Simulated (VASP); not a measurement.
# Work function of Zr(0001) from the bulk Fermi level carried onto a slab's vacuum level

## Problem

The work function of a clean zirconium surface sets its contact potential against another metal and is the starting number for electron emission. For the close-packed (0001) face of hexagonal zirconium it can be computed with a slab: a thin film, repeated periodically with vacuum between the copies. The slab has a vacuum level, but its Fermi level is that of a film. The Fermi level of the extended crystal comes from a separate calculation of the bulk cell, whose energies are counted from a different zero.

The table gives both calculations. The core potentials are potential energies of an electron, averaged in the same way around the nucleus in both runs.

| quantity | symbol | value | unit | origin |
| --- | --- | --- | --- | --- |
| Fermi level of the bulk crystal, on that run's own zero | E_b | 8.971 | eV | computed [1] |
| vacuum level above the upper face, on the slab's zero | V_vac | 8.288 | eV | computed [1] |
| Fermi level of the slab | E_s | 4.110 | eV | computed [1] |
| distance between the slab's outer atomic planes | t | 17.91 | Å | computed [1] |
| electrostatic potential at the core of Zr in the bulk | C(b,Zr) | −74.6930 | eV | computed [1] |
| the same at the Zr atom nearest the middle of the slab | C(s,Zr) | −79.5404 | eV | computed [1] |
| core potential at the outermost atom, Zr | C(s,out) | −79.7302 | eV | computed [1] |
| core potential at the Zr atom of the next layer outwards | C(s,next) | −79.5309 | eV | computed [1] |

[1] Computed: VASP 6.6.1, plane waves and PAW, Kohn-Sham DFT, PBE.

(a) Find an expression for the work function that does not depend on either choice of zero.

(b) Place the bulk Fermi level on the slab's energy scale and obtain the work function.

(c) How much does the result depend on which atom of the slab serves as the marker?

(d) Compare with the work function read from the slab's own Fermi level. Does the difference favour one route?

## One potential, two zeros

The charge density in a periodic cell fixes the electrostatic potential only up to a constant. The usual choice makes the average over the cell vanish. In the slab cell that average includes the vacuum, so the constant differs from that of the bulk cell.

Deep inside a sufficiently thick slab the charge density is that of the bulk. By Poisson's equation the two potentials then have the same curvature everywhere in that region. Since both repeat with the lattice and a metal carries no macroscopic field inside, they can differ only by a constant δ. The potential at an atomic core, read at the same kind of atom in both runs, gives it:

δ = C_s,Zr − C_b,Zr

All bulk energy levels move by this amount when they are expressed on the slab's zero:

E_b′ = E_b + δ

The work function is the energy from there to the vacuum level:

Φ = V_vac − (E_b + δ)

A constant added to all slab energies raises V_vac and C_s,Zr equally and drops out. One added to all bulk energies raises E_b and C_b,Zr equally and drops out too. The approximation is that the middle of a finite slab, including the spacing of its layers, is taken as bulk.

## The bulk Fermi level on the slab's scale

Without the alignment, the difference of the tabulated levels would be

V_vac − E_b = 8.288 eV − 8.971 eV = −0.683 eV

This would mean that electrons leave the metal of their own accord; it only shows that the two zeros are different.

Zirconium is the only element present, so a single reading gives the shift:

δ = −79.5404 eV − (−74.6930 eV) = −4.847 eV

The sign is as expected. The vacuum is a region of high potential energy for an electron, and including it in a zero average pushes the metal's interior down.

The bulk Fermi level on the slab's zero is

E_b′ = 8.971 eV + (−4.847 eV) = 4.124 eV

and the work function follows:

Φ = 8.288 eV − 4.124 eV = 4.164 eV

## How bulk-like the marker must be

An error in the marker passes in full into the work function: if C_s,Zr is too low, Φ is too high by the same amount. The next layer outwards gives a first comparison:

ΔC = −79.5309 eV − (−79.5404 eV) = 0.0095 eV

Using that layer instead would lower Φ by about 0.01 eV. This measures the variation between two neighbouring inner layers and does not bound the error. Nor does it show that the interior is that of the bulk crystal: the middle planes of this slab lie slightly closer together than the planes in the bulk run, and the effect of that on Φ has not been determined.

The outermost atom is a different matter:

C_s,out − C_s,Zr = −79.7302 eV − (−79.5404 eV) = −0.1898 eV

Used as the marker, it would raise the work function by about 0.19 eV. The surface atom has lost neighbours, and its core potential reflects that change along with the shift of zero.

The layer directly beneath the surface is not in the table, but it is no better suited. Its core potential departs from the middle one in the opposite direction, so as the marker it would lower Φ, by less than the outermost atom raises it but by many times ΔC. The small effect of the marker therefore holds only among the inner layers and is lost one layer further out.

## The film's own Fermi level

The direct reading uses slab energies only:

Φ_dir = 8.288 eV − 4.110 eV = 4.178 eV

Both routes share the same vacuum level, so their difference comes entirely from the two Fermi levels:

Δ_q = 4.110 eV − 4.124 eV = −0.0140 eV

| quantity | this estimate | held against | unit | estimate less reference |
| --- | --- | --- | --- | --- |
| work function by the bulk reference; reference: the slab's own Fermi level | 4.164 | 4.178 (a) | eV | −0.014 |

(a) Full calculation, as in [1].

The reference here is a second reading of the same slab calculation, neither a measurement nor a higher level of theory. The bulk route lies 0.014 eV below it. The two readings are close, but the bulk and slab runs differ in several respects whose effects are not separated here, the k mesh among them. The difference therefore does not favour either route.

The bulk run also has a plane-wave cutoff of 420 eV, against 320 eV in the slab, and the program's "Accurate" precision setting, where the slab keeps the default. Any effect of these on E_b − C_b,Zr enters Φ in full, and the closer spacing of the slab's middle planes acts on the alignment as well. A difference as small as this one can be interpreted only when bulk and slab share cutoff and precision setting, have matching in-plane meshes, and agree in the layer spacing at the slab's middle.

The computed work function is therefore 4.16 eV by the bulk reference. Its numerical error remains open: neither the 0.01 eV between the inner layers nor the 0.014 eV between the routes sets a bound on it. As a prediction for a real clean surface it carries a further error: PBE work functions of transition metals commonly miss measured ones by one or a few tenths of an electronvolt, and both routes inherit that error.

## Where the alignment holds

**Size.** The slab must be thick enough for its middle layers to have the bulk density, and its lattice must match that of the bulk run. The present slab meets the second condition along the surface but not quite in the spacing of its layers, so its alignment is approximate. In a metal film the Fermi level swings with thickness as subbands cross it; the bulk reference removes this swing from the level, though not any change it leaves in the middle layers. For a film only a few layers thick there is no bulk interior to align. If the film itself is the object of interest, its own Fermi level is the right one.

**Temperature.** The numbers describe a static hexagonal lattice. Moderate heating adds thermal expansion and vibrations, which should enter both runs alike. At high temperature zirconium becomes body-centred cubic, and a new bulk and a new surface must be calculated.

**Doping.** Screening in a metal is complete within a few atomic layers, so a thin slab can contain a neutral interior. In a lightly doped semiconductor the bending of the bands can reach much further than the slab. There one aligns a band edge instead, and treats the doping and the band bending separately.

**Coupling to the surroundings.** An adsorbed layer changes the surface dipole, and the formula still holds if the interior remains clean zirconium. Oxygen or hydrogen dissolved in the metal changes the interior as well, and the bulk reference must then have the same composition. If the two faces are covered differently, each has its own vacuum level, and the one above the face in question must be used.

Wall times in the study that this comes from, which may hold more runs than are used here (VASP, PBE, Zr), all on 4 MPI ranks of Intel Xeon Platinum 8259CL at 2.50GHz (Skylake/Cascade Lake), shared host:

| run | atoms | k-mesh | cutoff | wall time |
| --- | --- | --- | --- | --- |
| cell relaxation | 2 | 14×14×8 | 420 eV | 35 s |
| relaxation of atoms | 8 | 12×12×1 | 320 eV | 4.5 min |
| SCF | 8 | 12×12×1 | 320 eV | 72 s |
